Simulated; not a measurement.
# Band gap of SiSe2 (1T monolayer) from density functionals to GW, part 2 of 2

Which level of theory is worth its cost for the gap of SiSe2 (1T monolayer)?

Density functionals, hybrids and G0W0, plane waves, PAW. Known limits of the many-body steps: not at the basis limit; coarse mesh for a sheet; no spin-orbit coupling.

So far. Step 4 (HSE06 on the 6×6×1 mesh): The gap stands +0.64 eV against PBE. Step 5 (PBE0 on the 6×6×1 mesh): The gap stands +1.32 eV against PBE.

In doubt: masses and optical values from hybrid runs of this build are listed as unsure (step 7), which bears on the screening that GW takes from such a start.

### Step 6. G0W0@PBE, 6×6×1 mesh, 597 empty bands, screening to 90 eV, PAW set soft_1 files

Now the one-shot GW correction: screening in the RPA, then the self-energy of the levels asked for. This step takes PAW set soft_1 files.

This step: G0W0 on PBE, plane waves, PAW; PAW set soft_1.

Contents of input.yaml:

```yaml
crystal:
  lattice:
    - [3.5082383166, 0.0, 0.0]
    - [-1.7541191583, 3.0382235047, 0.0]
    - [0.0, 0.0, 28.9]
  atoms:
    - { symbol: Si, position: [0.0, 0.0, 0.5] }
    - { symbol: Se, position: [0.3333333333, 0.6666666667, 0.5496987747] }
    - { symbol: Se, position: [0.6666666667, 0.3333333333, 0.4503012253] }
  periodic: [true, true, false]
kpoints:
  mp_grid: { grid: [6, 6, 1] }
hamiltonian:
  xc: pbe
  pseudopotentials: { kind: paw, paw: { folder: soft_1 } }
scf:
  occupations: { method: fixed }
  convergence: { dr2_threshold: 1.0e-10 }
gw:
  n_empty_bands: 597
  ecut_chi: 90.0
  qp_bands: [v2, c2]
  qp_kpoints: band_edges
  screening: { model: contour_deformation }
```

Started as:

```console
$ dft run input.yaml --threads 4 --pin off --max-ram 17510MiB --backend cpu --events-out ev --progress --plain --runs-dir out
```

Numbers of over 12 decimals in the logs are rounded to 6 here.

Output:

```text
[...]
Crystal: 3 atoms, lattice volume = 308.040 Å³
Basis set: ecut = 420 eV, 5971 PW (Γ)
Bands: 22, of which v1, the nominal top of the filled ones, is band 18 counted from 1 (17 counted from 0)
Symmetry: 12 space group operations
[...]
k-points: 7 of 36
[...]
1    20     -1.5428    -7.6150    -3.7094   -11.8420  0.7674    -1.0198    -1.0251  root
[...]
6    17     -6.8620   -16.9054     1.9197   -14.2834  0.7148    -7.5793    -7.5642  root
     6    18     -6.8620   -16.9054     1.9197   -14.2834  0.7148    -7.5793    -7.5642  root
     6    19     -3.6133    -9.7433    -3.3818   -13.6281  0.7411    -3.1024    -3.1104  root
     6    20     -0.1435    -7.4819    -4.1991   -12.1899  0.7434     0.3747     0.3653  root
[key lines of the parts left out:]
SCF converged after 10 iterations
Free energy (F): -11574.962369 eV
Fermi energy:    -5.658350 eV
```

Wall time 4.6 min (4 threads of Arm Neoverse V1, shared host); peak memory 3.7 GiB; 18 min of CPU time.

This step gave:

```yaml
bands_summed: 615
plane_waves_in_the_screening_matrix: 615
g0w0_gap_on_the_mesh: 1.526 eV
k_of_the_valence_top: 0, 0.1667, 0
k_of_the_conduction_bottom: 0, -0.5, 0
starting_gap_on_the_mesh: 0.4903 eV
least_direct_g0w0_gap_on_the_computed_points: 2.153 eV
```

The gap on the mesh goes from 0.49 eV to 1.53 eV, a correction of +1.04 eV. Between the two edge states, bare exchange in place of the xc potential would open the gap by 5.34 eV, and correlation takes back 4.30 eV.

### Step 7. G0W0@HSE06, 6×6×1 mesh, 277 empty bands, screening to 54 eV, PAW set soft_1 files

One-shot GW remembers its start. Another functional's orbitals and levels show by how much. Bands and cutoff are not those of the step before, so part of the change comes from them.

This step: G0W0 on HSE06, plane waves, PAW; PAW set soft_1.

Changes to input.yaml since step 6:

```diff
@@ -13,3 +13,3 @@
 hamiltonian:
-  xc: pbe
+  xc: hse06
   pseudopotentials: { kind: paw, paw: { folder: soft_1 } }
@@ -17,6 +17,5 @@
   occupations: { method: fixed }
-  convergence: { dr2_threshold: 1.0e-10 }
 gw:
-  n_empty_bands: 597
-  ecut_chi: 90.0
+  n_empty_bands: 277
+  ecut_chi: 54.0
   qp_bands: [v2, c2]
```

Output:

```text
[...]
Crystal: 3 atoms, lattice volume = 308.040 Å³
Basis set: ecut = 420 eV, 5971 PW (Γ)
Bands: 22, of which v1, the nominal top of the filled ones, is band 18 counted from 1 (17 counted from 0)
Symmetry: 12 space group operations
[...]
k-points: 7 of 36
[...]
SCF iter   6: F=-11574.967459 eV  HF=-11574.967457 eV  |F-HF|=2.41e-6  |Δ(HF+E_count)|=   8.88e-7  Δρ=6.94e-5  dr2=7.01e-6  ethr=2.96e-7  ⟨swp⟩=3.1  Hψ=393  notcnv=0
[...]
1    19     -2.6599    -9.9267    -3.2656   -13.8648  0.7797    -1.9792    -1.9874  root
     1    20     -1.1686    -6.9174    -3.1786   -10.5857  0.8096    -0.6755    -0.6789  root
[...]
6    17     -7.5187   -16.9396     1.9037   -14.8927  0.7643    -7.6626    -7.6621  root
     6    18     -7.5187   -16.9396     1.9037   -14.8927  0.7643    -7.6626    -7.6621  root
     6    19     -3.3643    -9.4327    -3.0320   -13.1032  0.7843    -2.7181    -2.7258  root
     6    20      0.2917    -7.1253    -3.6792   -11.3004  0.7886     0.7943     0.7875  root
[key lines of the parts left out:]
Free energy (F): -11578.414254 eV
Fermi energy:    -6.184178 eV
```

Wall time 4.5 min (4 threads); peak memory 3.7 GiB.

This step gave:

- bands summed: 295
- plane waves in the screening matrix: 275
- G0W0 gap on the mesh: 1.805 eV
- k of the valence top: 0, 0.1667, 0
- k of the conduction bottom: 0, -0.5, 0
- starting gap on the mesh: 1.135 eV
- least direct G0W0 gap on the computed points: 2.482 eV

Against the run with 6×6×1 mesh, 597 empty bands, screening to 90 eV, PAW set soft_1 files on PBE, the gap moves by +0.28 eV, while the start moved by +0.64 eV.

### Step 8. All levels together

Times are wall times on 4 threads of Arm Neoverse V1, shared host, good to a factor of about two. G0W0 rows are gaps on the mesh, lowered by the amount that the mesh misses the start's edges, a rough step that assumes the same correction there, and left as they are where G0W0 moved an edge. Each GW time includes its own self-consistent start, and the row with a band path holds that path's cost.

```tsv
level	mesh	empty bands, cutoff	gap (eV)	least direct gap (eV)	time
PBE	6×6×1	-	0.48	1.09	2.6 s
PBE+SOC	9×9×1	-	0.48	1.08	33 s
HSE06	6×6×1	-	1.12	1.78	54 s
PBE0	6×6×1	-	1.79	2.47	52 s
G0W0@PBE	6×6×1	597, 90 eV	1.51	-	4.6 min
G0W0@HSE06	6×6×1	277, 54 eV	1.79	-	4.5 min
```

### Step 9. Outcome

| Quantity | Value |
| --- | --- |
| PBE | 0.48 eV |
| PBE+SOC | 0.48 eV |
| HSE06 | 1.12 eV |
| PBE0 | 1.79 eV |
| G0W0@PBE | 1.51 eV (615 bands) |
| G0W0@HSE06 | 1.79 eV (295 bands) |
| how G0W0 is read | gap on the mesh, lowered by the amount that the mesh misses the start's edges, a rough step that assumes the same correction there |
| known limits | not at the basis limit; coarse mesh for a sheet; no spin-orbit coupling |

In words: No functional comes within 0.25 eV of G0W0@PBE. Of the functionals, PBE0 lies nearest G0W0@PBE (+0.28 eV), at 0.19 times its time. The G0W0 values span 0.28 eV over their starting points, which themselves span 0.64 eV; the highest and lowest are at different counts of bands, so the spread is not like for like. PBE0 lies 0.67 eV above HSE06, from the long-range exchange that HSE06 screens away. Spin-orbit coupling changes the gap by about a hundredth of an eV at most, on unlike meshes. The G0W0 rows differ in bands and cutoff, so their differences hold a basis part of either sign. Bands and cutoff are finite, so the gap is not at the basis limit. The miss can reach some tenths of an eV and take either sign; the mesh is an error of its own. The mesh in the plane is coarse for a sheet; gap and any exciton binding can still move on denser ones.

[Paths, hosts, dates, memory and timing lines, banners, echoed tables and standing remarks are left out of the program output.]

[Logs are printed without paths, hosts, clocks, repeated set-up lines and the standing remarks that a program may print on its own settings, such as how far it seeks lower states.]

[Runs of the session that timed out or met a known fault of the program may be left out.]

[Cells called generated may have been cut or substituted from an entry of the Crystallography Open Database or the Materials Project.]

[Hosts, paths, dates, database ids (printed as entryN), source tags and the programs' standing remarks are cut or masked in the printed files.]
